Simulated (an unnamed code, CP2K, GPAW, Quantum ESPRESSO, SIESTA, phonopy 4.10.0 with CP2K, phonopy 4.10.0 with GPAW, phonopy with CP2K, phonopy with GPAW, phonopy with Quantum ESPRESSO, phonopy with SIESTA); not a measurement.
# PbC (F-43m): zone-centre modes from displaced atoms, part 2 of 2

Is this structure of PbC (F-43m) stable at the zone centre, and do the programs agree?

Quantum ESPRESSO 7.5; DFT LDA, scalar-relativistic, plane waves, JTH PAW pseudopotentials (first level; the others are named where they enter).

So far, highest optical zone-centre mode (no LO-TO term) (cm⁻¹): step 5 (from forces to phonons, Quantum ESPRESSO LDA (own cell)) 479; step 8 (from forces to phonons, SIESTA LDA SZP (own cell)) 507; step 12 (from forces to phonons, CP2K LDA DZVP-MOLOPT-SR-GTH (own cell)) 522.

The structure was built from a prototype and need not be the compound's stable phase.

### Step 13. Side by side: Quantum ESPRESSO LDA JTH PAW 50 (own cell) and CP2K LDA DZVP-MOLOPT-SR-GTH 800 (own cell)

Worked out from the results:

```
root-mean-square difference : 43.18 cm⁻¹
largest difference          : 43.18 cm⁻¹
```

Optical modes, paired by symmetry label. Frequencies side by side, by row:

| q (reciprocal lattice) | mode | Quantum ESPRESSO LDA JTH PAW 50 (own cell) (cm⁻¹) | CP2K LDA DZVP-MOLOPT-SR-GTH 800 (own cell) (cm⁻¹) |
| --- | --- | --- | --- |
| 0 0 0 | 4 | 479.2 | 522.4 |
| 0 0 0 | 5 | 479.2 | 522.4 |
| 0 0 0 | 6 | 479.2 | 522.4 |

The largest difference on the solved modes is 43.2 cm⁻¹, 9.0 % of the first level's highest frequency, on a mode that goes from 479 to 522 cm⁻¹. With one functional a miss of this size is no scatter between programs: it points to the atomic-orbital basis or the pseudopotentials of the second run.

### Step 14. Displaced cells, GPAW LDA szp(dzp)

Atomic orbitals (szp(dzp)) on a grid make a smaller and less complete basis than plane waves.

This step: DFT LDA, scalar-relativistic, numerical atomic orbitals (szp(dzp)), GPAW PAW setups (GPAW 26.7.0).

Contents of forces.py:

```python
import os
import numpy as np
from ase.io import read, write
from gpaw import GPAW, FermiDirac
from glob import glob
from ase.parallel import parprint, world

def calculator(label):
    return GPAW(mode='lcao', basis='szp(dzp)', h=0.14, xc='LDA', kpts={'size': (14, 14, 14), 'gamma': True},
                occupations=FermiDirac(0.1), convergence={'density': 1e-7}, maxiter=200, txt=label + '.txt')

forces = []
for name in sorted(glob('POSCAR-*')):
    atoms = read(name, format='vasp')
    atoms.calc = calculator(name.replace('POSCAR', 'disp'))
    forces.append(atoms.get_forces())
    parprint(name, 'energy', round(atoms.get_potential_energy(), 6), 'eV  largest force', round(float(abs(forces[-1]).max()), 5), 'eV/A', flush=True)
if world.rank == 0:
    np.save('forces.npy', np.array(forces))
```

Contents of POSCAR:

```
Pb C 
 1.0000000000000000
     0.0000000000000000    2.6141411000000008    2.6141410999999999
     2.6141410999999999    0.0000000000000000    2.6141411000000003
     2.6141410999999999    2.6141411000000008    0.0000000000000000
 Pb  C  
   1   1
Direct
  0.0000000000000000  0.0000000000000000  0.0000000000000000
  0.2500000000000000  0.2500000000000000  0.2499999999999999
```

Contents of displace.py:

```python
import phonopy
from phonopy.interface.calculator import read_crystal_structure, write_supercells_with_displacements

cell, info = read_crystal_structure('POSCAR', interface_mode='vasp')
ph = phonopy.Phonopy(cell, supercell_matrix=[1, 1, 1], primitive_matrix='P')
ph.generate_displacements(distance=0.02)
write_supercells_with_displacements('vasp', ph.supercell, ph.supercells_with_displacements)
ph.save('phonopy_disp.yaml')
print(len(ph.supercells_with_displacements), 'displaced supercells of', len(ph.supercell), 'atoms')
```

Launch:

```bash
$ python displace.py
$ mpirun -n 4 gpaw python forces.py
```

Hardware: 4 MPI ranks of Arm Neoverse V2, shared host.

Worked out from the results:

```
net force left over, by displaced cell : 0.00554, 0.00181 eV/Å
```

The largest force component is 0.16 eV/Å.

### Step 15. Force constants by phonopy, GPAW LDA szp(dzp)

Contents of phonons.py:

```python
import numpy as np
import phonopy

ph = phonopy.load('phonopy_disp.yaml', produce_fc=False, is_nac=False)
f = np.load('forces.npy')
ph.forces = f - f.mean(axis=1, keepdims=True)
ph.produce_force_constants()
ph.symmetrize_force_constants()
ph.run_qpoints([[0, 0, 0]])
print('THz', np.round(ph.qpoints.frequencies[0], 3))
ph.set_irreps([0, 0, 0], degeneracy_tolerance=0.05)
ph.show_irreps()
```

Launch:

```bash
$ python phonons.py
```

Numbers from this step:

```yaml
highest_optical_zone_centre_mode_no_lo_to_term: 508.7 cm⁻¹
lowest_optical_zone_centre_mode: 508.7 cm⁻¹
```

No LO-TO term; unit eigenvectors of the mass-weighted matrix. The modes at Γ (shares of kinetic energy by element, %):

| mode | frequency (cm⁻¹) | symmetry | Pb % | C % |
| --- | --- | --- | --- | --- |
| 1 | 0.0 | T2 | 95 | 5 |
| 2 | 0.0 | T2 | 95 | 5 |
| 3 | 0.0 | T2 | 95 | 5 |
| 4 | 508.7 | T2 | 5 | 95 |
| 5 | 508.7 | T2 | 5 | 95 |
| 6 | 508.7 | T2 | 5 | 95 |

The highest optical mode goes from 479 cm⁻¹ in the first level to 509 cm⁻¹ in the same cell.

### Step 16. Side by side: Quantum ESPRESSO LDA JTH PAW 50 (own cell) and GPAW LDA szp(dzp)

Numbers from this step:

| Item | Value |
| --- | --- |
| root-mean-square difference | 29.48 cm⁻¹ |
| largest difference | 29.48 cm⁻¹ |

Optical modes, paired by symmetry label. Frequencies side by side, by row:

| q (reciprocal lattice) | mode | Quantum ESPRESSO LDA JTH PAW 50 (own cell) (cm⁻¹) | GPAW LDA szp(dzp) (cm⁻¹) |
| --- | --- | --- | --- |
| 0 0 0 | 4 | 479.2 | 508.7 |
| 0 0 0 | 5 | 479.2 | 508.7 |
| 0 0 0 | 6 | 479.2 | 508.7 |

The largest difference on the solved modes is 29.5 cm⁻¹, 6.2 % of the first level's highest frequency, on a mode that goes from 479 to 509 cm⁻¹.

### Step 17. The ladder

Results are set side by side.

Optical modes at the zone centre, no LO-TO term. Levels:

| level | volume (Å³/atom) | highest (cm⁻¹) | median (cm⁻¹) | lowest optical (cm⁻¹) | imaginary modes |
| --- | --- | --- | --- | --- | --- |
| Quantum ESPRESSO LDA JTH PAW 50 (own cell) | 17.86 | 479.2 | 479.2 | 479.2 | 0 |
| SIESTA LDA SZP (own cell) | 18.36 | 506.6 | 506.6 | 506.6 | 0 |
| CP2K LDA DZVP-MOLOPT-SR-GTH 800 (own cell) | 16.97 | 522.4 | 522.4 | 522.4 | 0 |
| GPAW LDA szp(dzp) | 17.86 | 508.7 | 508.7 | 508.7 | 0 |

The highest mode spans 479.2 to 522.4 cm⁻¹ over the rows.

### Step 18. Outcome

```yaml
space_group_after_relaxation: F-43m
highest_and_lowest_optical_mode_quantum_espresso_lda_jth_paw_50_own_cell: 479 and 479 cm⁻¹
highest_and_lowest_optical_mode_siesta_lda_szp_own_cell: 507 and 507 cm⁻¹
highest_and_lowest_optical_mode_cp2k_lda_dzvp_molopt_sr_gth_800_own_cell: 522 and 522 cm⁻¹
highest_and_lowest_optical_mode_gpaw_lda_szp_dzp: 509 and 509 cm⁻¹
highest_optical_zone_centre_mode_no_lo_to_term_first_level: 479.2 cm⁻¹
```

What this shows: With Quantum ESPRESSO LDA the optical modes of PbC at the zone centre lie at 479 cm⁻¹, so it is stable at Γ. In the first level's cell, GPAW LDA szp(dzp) misses Quantum ESPRESSO LDA JTH PAW 50 by 6.2 % of its highest frequency (root mean square). Each in its own relaxed cell, SIESTA LDA SZP misses Quantum ESPRESSO LDA JTH PAW 50 by 5.7 %, and CP2K LDA DZVP-MOLOPT-SR-GTH 800, the farthest, misses it by 9.0 % of its highest frequency (root mean square). Of the further levels SIESTA LDA SZP (own cell) and GPAW LDA szp(dzp) stand closest, 0.44 % apart by the same measure, nearer to each other than either is to the first. No row of the table has an imaginary mode at the zone centre; other wavevectors were not solved. These are harmonic frequencies at zero temperature: anharmonic shifts and linewidths and thermal expansion are left out. Spin-orbit coupling is left out, which can matter for the heavy elements here. In a metal the frequencies hang on the k mesh and the smearing, most of all near Kohn anomalies. The unnamed code's run uses PAW files made for PBE under another functional. The structure is a hypothetical one, built on a prototype. The electrons are smeared by 0.0999611 and 0.1 eV in the forces, which acts like an electron temperature; in a metal or semimetal, modes can move by several per cent with it and with the k mesh.

[Host names and launcher messages were left out of these logs when they were recorded.]

[Logs are printed without paths, hosts, clocks, repeated set-up lines and the standing remarks that a program may print on its own settings, such as how far it seeks lower states.]

[Hosts, paths, dates, database ids (printed as entryN), source tags and the programs' standing remarks are cut or masked in the printed files.]
